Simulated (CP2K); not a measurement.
# Near-edge X-ray absorption of fluoroethylene carbonate by TDDFT, part 2 of 3

Aim: the absorption lines of gas-phase fluoroethylene carbonate (C K edge), atom by atom, and how they depend on functional, basis and the core-level correction.

CP2K 2026.2; core excitations of fluoroethylene carbonate by linear-response TDDFT with core-valence separation.

So far. Step 2 (Geometry): The optimisation converged. Bond lengths (Å): F1–C2 1.403, C2–C3 1.523, C2–O7 1.414, C3–O4 1.446, O4–C5 1.367, C5–O6 1.196, C5–O7 1.403, C–H 1.094 to 1.099.

### 4. GW2X correction, C K edge

Level of this step: core excitations by linear-response TDDFT with core-valence separation, all-electron GAPW, PBEh(45%), GW2X correction of the core level (CP2K).

Changed: GW2X switched on. The orbitals of the earlier run with this functional and basis are copied in, so most of the SCF is skipped.

The input, run.inp:

```
&GLOBAL
  PROJECT mol
  RUN_TYPE ENERGY
  PRINT_LEVEL LOW
  PREFERRED_DIAG_LIBRARY SCALAPACK
&END GLOBAL
&FORCE_EVAL
  &DFT
    BASIS_SET_FILE_NAME EMSL_BASIS_SETS
    POTENTIAL_FILE_NAME POTENTIAL
    AUTO_BASIS RI_XAS MEDIUM
    CHARGE 0
    &MGRID
      CUTOFF 300
      REL_CUTOFF 50
      NGRIDS 5
    &END MGRID
    &QS
      METHOD GAPW
    &END QS
    &POISSON
      PERIODIC NONE
      PSOLVER WAVELET
    &END POISSON
    &SCF
      SCF_GUESS RESTART
      EPS_SCF 1.0E-07
      MAX_SCF 60
    &END SCF
    &XC
      &XC_FUNCTIONAL
        &HYB_GGA_XC_PBEH
          _BETA 0.45
        &END HYB_GGA_XC_PBEH
      &END XC_FUNCTIONAL
      &HF
        FRACTION 0.45
        &MEMORY
          MAX_MEMORY 3600
        &END MEMORY
      &END HF
    &END XC
    &XAS_TDP
      &DONOR_STATES
        DEFINE_EXCITED BY_INDEX
        ATOM_LIST 2 3 5
        STATE_TYPES 1s 1s 1s
        N_SEARCH 7
        LOCALIZE
      &END DONOR_STATES
      TAMM_DANCOFF T
      N_EXCITED 30
      GRID C 150 200
      &KERNEL
        RI_REGION 3
        &XC_FUNCTIONAL
          &HYB_GGA_XC_PBEH
            _BETA 0.45
          &END HYB_GGA_XC_PBEH
        &END XC_FUNCTIONAL
        &EXACT_EXCHANGE
          FRACTION 0.45
        &END EXACT_EXCHANGE
      &END KERNEL
      &GW2X
      &END GW2X
    &END XAS_TDP
    &LOCALIZE
    &END LOCALIZE
  &END DFT
  &SUBSYS
    &CELL
      ABC 13 13 13
      PERIODIC NONE
    &END CELL
    &TOPOLOGY
      &CENTER_COORDINATES
      &END CENTER_COORDINATES
    &END TOPOLOGY
    &COORD
      F    -1.136066    1.174984   -1.060594
      C    -0.581248    0.762982    0.160665
      C    -0.624768   -0.756849    0.243516
      O     0.636653   -1.141284   -0.348794
      C     1.472815   -0.060477   -0.344932
      O     2.613026   -0.066870   -0.706824
      O     0.800206    1.063495    0.158791
      H    -1.075339    1.322414    0.962362
      H    -1.441964   -1.183612   -0.346168
      H    -0.663317   -1.114784    1.281977
    &END COORD
    &KIND F
      BASIS_SET aug-cc-pVDZ
      POTENTIAL ALL
    &END KIND
    &KIND C
      BASIS_SET aug-cc-pVDZ
      POTENTIAL ALL
    &END KIND
    &KIND O
      BASIS_SET aug-cc-pVDZ
      POTENTIAL ALL
    &END KIND
    &KIND H
      BASIS_SET aug-cc-pVDZ
      POTENTIAL ALL
    &END KIND
  &END SUBSYS
&END FORCE_EVAL
```

The run is started by

```
> OMP_NUM_THREADS=2 cp2k.psmp -i run.inp -o run.out
```

Numbers of over 12 decimals in the logs are rounded to 6 here.

Log:

```text
 [... SCF ...]
 Total energy:                                              -441.257337
 [...]
  # Start of calculations for donor state of type 1s for atom   3 of kind C
    The following localized MO(s) have been associated with the donor state(s)
    based on the overlap with the components of a minimal STO basis:
                                             Spin   MO index     overlap(sum)
                                                1          7          0.99364
    The next best overlap for spin 1 is 0.00000 for MO with index    1
    Mulliken population analysis retricted to the associated MO(s) yields:
                                                  Spin  MO index     charge
                                                     1         7      0.994
    - GW2X correction for donor MO with spin  1 and MO index    7:
                             iteration                convergence (eV)
                                     1                       11.408273
                                     2                        1.185099
                                     3                        0.006500
      Final GW2X shift for this donor MO (eV):   6.489150
    Calculations done:
    First singlet XAS excitation energy (eV):                291.657999
    Ionization potentials for XPS (GW2X):                    295.298584
  # Start of calculations for donor state of type 1s for atom   5 of kind C
    The following localized MO(s) have been associated with the donor state(s)
    based on the overlap with the components of a minimal STO basis:
                                             Spin   MO index     overlap(sum)
                                                1          5          1.00399
    The next best overlap for spin 1 is 0.00000 for MO with index    1
    Mulliken population analysis retricted to the associated MO(s) yields:
                                                  Spin  MO index     charge
                                                     1         5      1.005
    - GW2X correction for donor MO with spin  1 and MO index    5:
                             iteration                convergence (eV)
                                     1                       11.246007
[...]
Final GW2X shift for this donor MO (eV):   6.752410
    Calculations done:
    First singlet XAS excitation energy (eV):                291.921774
    Ionization potentials for XPS (GW2X):                    298.363996
  # Computing the RI 3-center Exchange integrals for batch    2(/   2) of 1 atoms of kind: C
  # Start of calculations for donor state of type 1s for atom   2 of kind C
    The following localized MO(s) have been associated with the donor state(s)
    based on the overlap with the components of a minimal STO basis:
                                             Spin   MO index     overlap(sum)
                                                1          6          0.99378
    The next best overlap for spin 1 is 0.00000 for MO with index    1
    Mulliken population analysis retricted to the associated MO(s) yields:
                                                  Spin  MO index     charge
                                                     1         6      0.994
    - GW2X correction for donor MO with spin  1 and MO index    6:
                             iteration                convergence (eV)
[...]
2                        1.099334
                                     3                        0.005351
      Final GW2X shift for this donor MO (eV):   6.605617
    Calculations done:
    First singlet XAS excitation energy (eV):                293.711399
    Ionization potentials for XPS (GW2X):                    297.443789
  !===========================================================================!
  !     End of TDDFPT driven X-rays absorption spectroscopy calculations      !
  !===========================================================================!
 ENERGY| Total FORCE_EVAL ( QS ) energy [hartree]           -439.427010
```

Run time: 36 s. Hardware: 2 threads of Arm Neoverse V1, shared host; peak memory 2.1 GiB; 62 s of CPU time.

The closing ENERGY line (-439.427 Ha) differs from the SCF total energy (-441.257 Ha); it is printed after the GW2X step and isn't used here.

Against PBEh(45%) in aug-cc-pVDZ, the leading lines move by +6.60 eV (C2, to 293.71), +6.49 eV (C3, to 291.66) and +6.75 eV (C5, to 291.92).

| atom | GW2X shift (eV) | core ionisation energy (eV) | leading line (eV) | term value (eV) |
| --- | --- | --- | --- | --- |
| C2 | 6.61 | 297.44 | 293.71 | 3.73 |
| C3 | 6.49 | 295.30 | 291.66 | 3.64 |
| C5 | 6.75 | 298.36 | 291.92 | 6.44 |

### 5. Another functional, C K edge

Changed: functional from PBEh(45%) to PBE0.

The input, run.inp:

```
&GLOBAL
  PROJECT mol
  RUN_TYPE ENERGY
  PRINT_LEVEL LOW
  PREFERRED_DIAG_LIBRARY SCALAPACK
&END GLOBAL
&FORCE_EVAL
  &DFT
    BASIS_SET_FILE_NAME EMSL_BASIS_SETS
    POTENTIAL_FILE_NAME POTENTIAL
    AUTO_BASIS RI_XAS MEDIUM
    CHARGE 0
    &MGRID
      CUTOFF 300
      REL_CUTOFF 50
      NGRIDS 5
    &END MGRID
    &QS
      METHOD GAPW
    &END QS
    &POISSON
      PERIODIC NONE
      PSOLVER WAVELET
    &END POISSON
    &SCF
      SCF_GUESS ATOMIC
      EPS_SCF 1.0E-07
      MAX_SCF 60
    &END SCF
    &XC
      &XC_FUNCTIONAL
        &HYB_GGA_XC_PBEH
        &END HYB_GGA_XC_PBEH
      &END XC_FUNCTIONAL
      &HF
        FRACTION 0.25
        &MEMORY
          MAX_MEMORY 3600
        &END MEMORY
      &END HF
    &END XC
    &XAS_TDP
      &DONOR_STATES
        DEFINE_EXCITED BY_INDEX
        ATOM_LIST 2 3 5
        STATE_TYPES 1s 1s 1s
        N_SEARCH 7
        LOCALIZE
      &END DONOR_STATES
      TAMM_DANCOFF T
      N_EXCITED 30
      GRID C 150 200
      &KERNEL
        RI_REGION 3
        &XC_FUNCTIONAL
          &HYB_GGA_XC_PBEH
          &END HYB_GGA_XC_PBEH
        &END XC_FUNCTIONAL
        &EXACT_EXCHANGE
          FRACTION 0.25
        &END EXACT_EXCHANGE
      &END KERNEL
    &END XAS_TDP
    &LOCALIZE
    &END LOCALIZE
  &END DFT
  &SUBSYS
    &CELL
      ABC 13 13 13
      PERIODIC NONE
    &END CELL
    &TOPOLOGY
      &CENTER_COORDINATES
      &END CENTER_COORDINATES
    &END TOPOLOGY
    &COORD
      F    -1.136066    1.174984   -1.060594
      C    -0.581248    0.762982    0.160665
      C    -0.624768   -0.756849    0.243516
      O     0.636653   -1.141284   -0.348794
      C     1.472815   -0.060477   -0.344932
      O     2.613026   -0.066870   -0.706824
      O     0.800206    1.063495    0.158791
      H    -1.075339    1.322414    0.962362
      H    -1.441964   -1.183612   -0.346168
      H    -0.663317   -1.114784    1.281977
    &END COORD
    &KIND F
      BASIS_SET aug-cc-pVDZ
      POTENTIAL ALL
    &END KIND
    &KIND C
      BASIS_SET aug-cc-pVDZ
      POTENTIAL ALL
    &END KIND
    &KIND O
      BASIS_SET aug-cc-pVDZ
      POTENTIAL ALL
    &END KIND
    &KIND H
      BASIS_SET aug-cc-pVDZ
      POTENTIAL ALL
    &END KIND
  &END SUBSYS
&END FORCE_EVAL
```

Log:

```text
 [... SCF ...]
 Total energy:                                              -441.251387
 [...]
  # Start of calculations for donor state of type 1s for atom   3 of kind C
    The following localized MO(s) have been associated with the donor state(s)
    based on the overlap with the components of a minimal STO basis:
                                             Spin   MO index     overlap(sum)
                                                1          7          0.99252
[...]
Mulliken population analysis retricted to the associated MO(s) yields:
                                                  Spin  MO index     charge
                                                     1         6      0.992
    Calculations done:
    First singlet XAS excitation energy (eV):                281.431889
  !===========================================================================!
  !     End of TDDFPT driven X-rays absorption spectroscopy calculations      !
  !===========================================================================!
 ENERGY| Total FORCE_EVAL ( QS ) energy [hartree]           -441.251387
```

Run time: 83 s. Hardware: 2 threads; peak memory 1.9 GiB.

Against PBEh(45%) in aug-cc-pVDZ, the leading lines move by -5.68 eV (C2, to 281.43), -5.77 eV (C3, to 279.40) and -4.87 eV (C5, to 280.30); the strength of C2's goes from 0.0681 to 0.0225, so the two may not be the same state. The next line of C2 over the strength cut lies 0.24 eV higher, against 0.62.

### 6. Another basis, C K edge

Changed: basis from aug-cc-pVDZ to pc-1.

The input, run.inp:

```
&GLOBAL
  PROJECT mol
  RUN_TYPE ENERGY
  PRINT_LEVEL LOW
  PREFERRED_DIAG_LIBRARY SCALAPACK
&END GLOBAL
&FORCE_EVAL
  &DFT
    BASIS_SET_FILE_NAME EMSL_BASIS_SETS
    POTENTIAL_FILE_NAME POTENTIAL
    AUTO_BASIS RI_XAS MEDIUM
    CHARGE 0
    &MGRID
      CUTOFF 300
      REL_CUTOFF 50
      NGRIDS 5
    &END MGRID
    &QS
      METHOD GAPW
    &END QS
    &POISSON
      PERIODIC NONE
      PSOLVER WAVELET
    &END POISSON
    &SCF
      SCF_GUESS ATOMIC
      EPS_SCF 1.0E-07
      MAX_SCF 60
    &END SCF
    &XC
      &XC_FUNCTIONAL
        &HYB_GGA_XC_PBEH
          _BETA 0.45
        &END HYB_GGA_XC_PBEH
      &END XC_FUNCTIONAL
      &HF
        FRACTION 0.45
        &MEMORY
          MAX_MEMORY 3600
        &END MEMORY
      &END HF
    &END XC
    &XAS_TDP
      &DONOR_STATES
        DEFINE_EXCITED BY_INDEX
        ATOM_LIST 2 3 5
        STATE_TYPES 1s 1s 1s
        N_SEARCH 7
        LOCALIZE
      &END DONOR_STATES
      TAMM_DANCOFF T
      N_EXCITED 30
      GRID C 150 200
      &KERNEL
        RI_REGION 3
        &XC_FUNCTIONAL
          &HYB_GGA_XC_PBEH
            _BETA 0.45
          &END HYB_GGA_XC_PBEH
        &END XC_FUNCTIONAL
        &EXACT_EXCHANGE
          FRACTION 0.45
        &END EXACT_EXCHANGE
      &END KERNEL
    &END XAS_TDP
    &LOCALIZE
    &END LOCALIZE
  &END DFT
  &SUBSYS
    &CELL
      ABC 13 13 13
      PERIODIC NONE
    &END CELL
    &TOPOLOGY
      &CENTER_COORDINATES
      &END CENTER_COORDINATES
    &END TOPOLOGY
    &COORD
      F    -1.136066    1.174984   -1.060594
      C    -0.581248    0.762982    0.160665
      C    -0.624768   -0.756849    0.243516
      O     0.636653   -1.141284   -0.348794
      C     1.472815   -0.060477   -0.344932
      O     2.613026   -0.066870   -0.706824
      O     0.800206    1.063495    0.158791
      H    -1.075339    1.322414    0.962362
      H    -1.441964   -1.183612   -0.346168
      H    -0.663317   -1.114784    1.281977
    &END COORD
    &KIND F
      BASIS_SET pc-1
      POTENTIAL ALL
    &END KIND
    &KIND C
      BASIS_SET pc-1
      POTENTIAL ALL
    &END KIND
    &KIND O
      BASIS_SET pc-1
      POTENTIAL ALL
    &END KIND
    &KIND H
      BASIS_SET pc-1
      POTENTIAL ALL
    &END KIND
  &END SUBSYS
&END FORCE_EVAL
```

Log:

```text
 [... SCF ...]
 Total energy:                                              -441.090788
 [...]
  # Start of calculations for donor state of type 1s for atom   3 of kind C
    The following localized MO(s) have been associated with the donor state(s)
    based on the overlap with the components of a minimal STO basis:
                                             Spin   MO index     overlap(sum)
                                                1          7          0.99883
[...]
Mulliken population analysis retricted to the associated MO(s) yields:
                                                  Spin  MO index     charge
                                                     1         6      0.999
    Calculations done:
    First singlet XAS excitation energy (eV):                286.912685
  !===========================================================================!
  !     End of TDDFPT driven X-rays absorption spectroscopy calculations      !
  !===========================================================================!
 ENERGY| Total FORCE_EVAL ( QS ) energy [hartree]           -441.090788
```

Elapsed: 44 s, on 2 threads; peak memory 1.3 GiB.

Against PBEh(45%) in aug-cc-pVDZ, the leading lines move by -0.20 eV (C2, to 286.91), -0.26 eV (C3, to 284.91) and -0.23 eV (C5, to 284.94); the strength of C2's goes from 0.0681 to 0.0771.

| atom | energy (eV) | states | strength, one atom |
| --- | --- | --- | --- |
| C2 (bonded to C, F, O and H) | 286.91 | 1 | 0.0771 |
|  | 287.55 | 1 | 0.0527 |
|  | 288.47 | 1 | 0.0282 |
|  | 290.23 | 1 | 0.0225 |
| C3 (bonded to C, O and 2 H) | 284.91 | 1 | 0.0545 |
|  | 286.18 | 1 | 0.0244 |
|  | 286.64 | 1 | 0.0336 |
|  | 287.17 | 1 | 0.0022 |
| C5 (bonded to 3 O) | 284.94 | 1 | 0.0904 |
|  | 289.68 | 1 | 0.0107 |
|  | 290.70 | 1 | 0.0465 |
|  | 291.44 | 1 | 0.0227 |

### 7. Full TDDFT, C K edge

Changed: the Tamm–Dancoff approximation dropped. The orbitals of the earlier run with this functional and basis are copied in, so most of the SCF is skipped.

The input, run.inp:

```
&GLOBAL
  PROJECT mol
  RUN_TYPE ENERGY
  PRINT_LEVEL LOW
  PREFERRED_DIAG_LIBRARY SCALAPACK
&END GLOBAL
&FORCE_EVAL
  &DFT
    BASIS_SET_FILE_NAME EMSL_BASIS_SETS
    POTENTIAL_FILE_NAME POTENTIAL
    AUTO_BASIS RI_XAS MEDIUM
    CHARGE 0
    &MGRID
      CUTOFF 300
      REL_CUTOFF 50
      NGRIDS 5
    &END MGRID
    &QS
      METHOD GAPW
    &END QS
    &POISSON
      PERIODIC NONE
      PSOLVER WAVELET
    &END POISSON
    &SCF
      SCF_GUESS RESTART
      EPS_SCF 1.0E-07
      MAX_SCF 60
    &END SCF
    &XC
      &XC_FUNCTIONAL
        &HYB_GGA_XC_PBEH
          _BETA 0.45
        &END HYB_GGA_XC_PBEH
      &END XC_FUNCTIONAL
      &HF
        FRACTION 0.45
        &MEMORY
          MAX_MEMORY 3600
        &END MEMORY
      &END HF
    &END XC
    &XAS_TDP
      &DONOR_STATES
        DEFINE_EXCITED BY_INDEX
        ATOM_LIST 2 3 5
        STATE_TYPES 1s 1s 1s
        N_SEARCH 7
        LOCALIZE
      &END DONOR_STATES
      TAMM_DANCOFF F
      N_EXCITED 30
      GRID C 150 200
      &KERNEL
        RI_REGION 3
        &XC_FUNCTIONAL
          &HYB_GGA_XC_PBEH
            _BETA 0.45
          &END HYB_GGA_XC_PBEH
        &END XC_FUNCTIONAL
        &EXACT_EXCHANGE
          FRACTION 0.45
        &END EXACT_EXCHANGE
      &END KERNEL
    &END XAS_TDP
    &LOCALIZE
    &END LOCALIZE
  &END DFT
  &SUBSYS
    &CELL
      ABC 13 13 13
      PERIODIC NONE
    &END CELL
    &TOPOLOGY
      &CENTER_COORDINATES
      &END CENTER_COORDINATES
    &END TOPOLOGY
    &COORD
      F    -1.136066    1.174984   -1.060594
      C    -0.581248    0.762982    0.160665
      C    -0.624768   -0.756849    0.243516
      O     0.636653   -1.141284   -0.348794
      C     1.472815   -0.060477   -0.344932
      O     2.613026   -0.066870   -0.706824
      O     0.800206    1.063495    0.158791
      H    -1.075339    1.322414    0.962362
      H    -1.441964   -1.183612   -0.346168
      H    -0.663317   -1.114784    1.281977
    &END COORD
    &KIND F
      BASIS_SET aug-cc-pVDZ
      POTENTIAL ALL
    &END KIND
    &KIND C
      BASIS_SET aug-cc-pVDZ
      POTENTIAL ALL
    &END KIND
    &KIND O
      BASIS_SET aug-cc-pVDZ
      POTENTIAL ALL
    &END KIND
    &KIND H
      BASIS_SET aug-cc-pVDZ
      POTENTIAL ALL
    &END KIND
  &END SUBSYS
&END FORCE_EVAL
```

Log:

```text
 [... SCF ...]
 Total energy:                                              -441.257337
 [...]
  # Start of calculations for donor state of type 1s for atom   3 of kind C
    The following localized MO(s) have been associated with the donor state(s)
    based on the overlap with the components of a minimal STO basis:
                                             Spin   MO index     overlap(sum)
                                                1          7          0.99364
[...]
Mulliken population analysis retricted to the associated MO(s) yields:
                                                  Spin  MO index     charge
                                                     1         6      0.994
    Calculations done:
    First singlet XAS excitation energy (eV):                287.103499
  !===========================================================================!
  !     End of TDDFPT driven X-rays absorption spectroscopy calculations      !
  !===========================================================================!
 ENERGY| Total FORCE_EVAL ( QS ) energy [hartree]           -441.257337
```

Elapsed: 34 s, on 2 threads; peak memory 1.9 GiB; 60 s of CPU time.

Against PBEh(45%) in aug-cc-pVDZ, the leading lines move by -0.01 eV (C2, to 287.10), 0.00 eV (C3, to 285.17) and 0.00 eV (C5, to 285.17).

(Part 2 of 3 ends here.)

[Banner, clock and machine lines of the logs are left out without a mark of their own.]

[Logs are printed without paths, hosts, clocks, repeated set-up lines and the standing remarks that a program may print on its own settings, such as how far it seeks lower states.]

[Hosts, paths, dates, database ids (printed as entryN), source tags and the programs' standing remarks are cut or masked in the printed files.]
